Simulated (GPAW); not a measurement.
Computed results, one entry a study.

```json
{"subject": "Screening of a field by 1T-MgBr2 monolayer", "lattice_ang": [[3.8781, 0.0, 0.0], [-1.9391, 3.3585, 0.0], [0.0, 0.0, 17.0196]], "atoms": [["Br", 0.6667, 0.3333, 0.4113], ["Mg", 0.0, 0.0, 0.5], ["Br", 0.3333, 0.6667, 0.5887]], "method": "GPAW, PAW setups; slab in vacuum (and 2 further levels or steps)", "program": "GPAW 26.7.0", "settings_of_one_run": "mode pw, cutoff 400 eV, PBE, k mesh (9, 9), fermi-dirac smearing, smearing width 0.05 eV, nbands 200, dipole on, probe 4.8 Å, vac 7 Å", "cost": "10 runs, 11 min in all on 1 thread of INTEL XEON PLATINUM 8581C at 2.10GHz (Emerald Rapids), shared host (the runs of this entry)", "notes": "The layer’s cell and atoms come from the relaxation; spin-orbit coupling and temperature are left out.", "results": {"work_function_both_faces_fermi_level_placed_in_the_gap_by_the_smearing": "4.95 eV", "ionisation_energy_from_the_upper_face_highest_filled_level_on_the_mesh": "7.42 eV", "electron_affinity_from_the_upper_face_lowest_empty_kohn_sham_level_on_the_mesh": "2.64 eV", "dipole_along_the_normal": "-2.5e-5 e Å, near the numerical noise", "induced_dipole_per_field": "0.314 e Å per V/Å", "out_of_plane_polarisability_per_area_alpha_eps_0_a": "4.37 Å"}}
```

[Logs are printed without paths, hosts, clocks, repeated set-up lines and the standing remarks that a program may print on its own settings, such as how far it seeks lower states.]

[Hosts, paths, dates, database ids (printed as entryN), source tags and the programs' standing remarks are cut or masked in the printed files.]
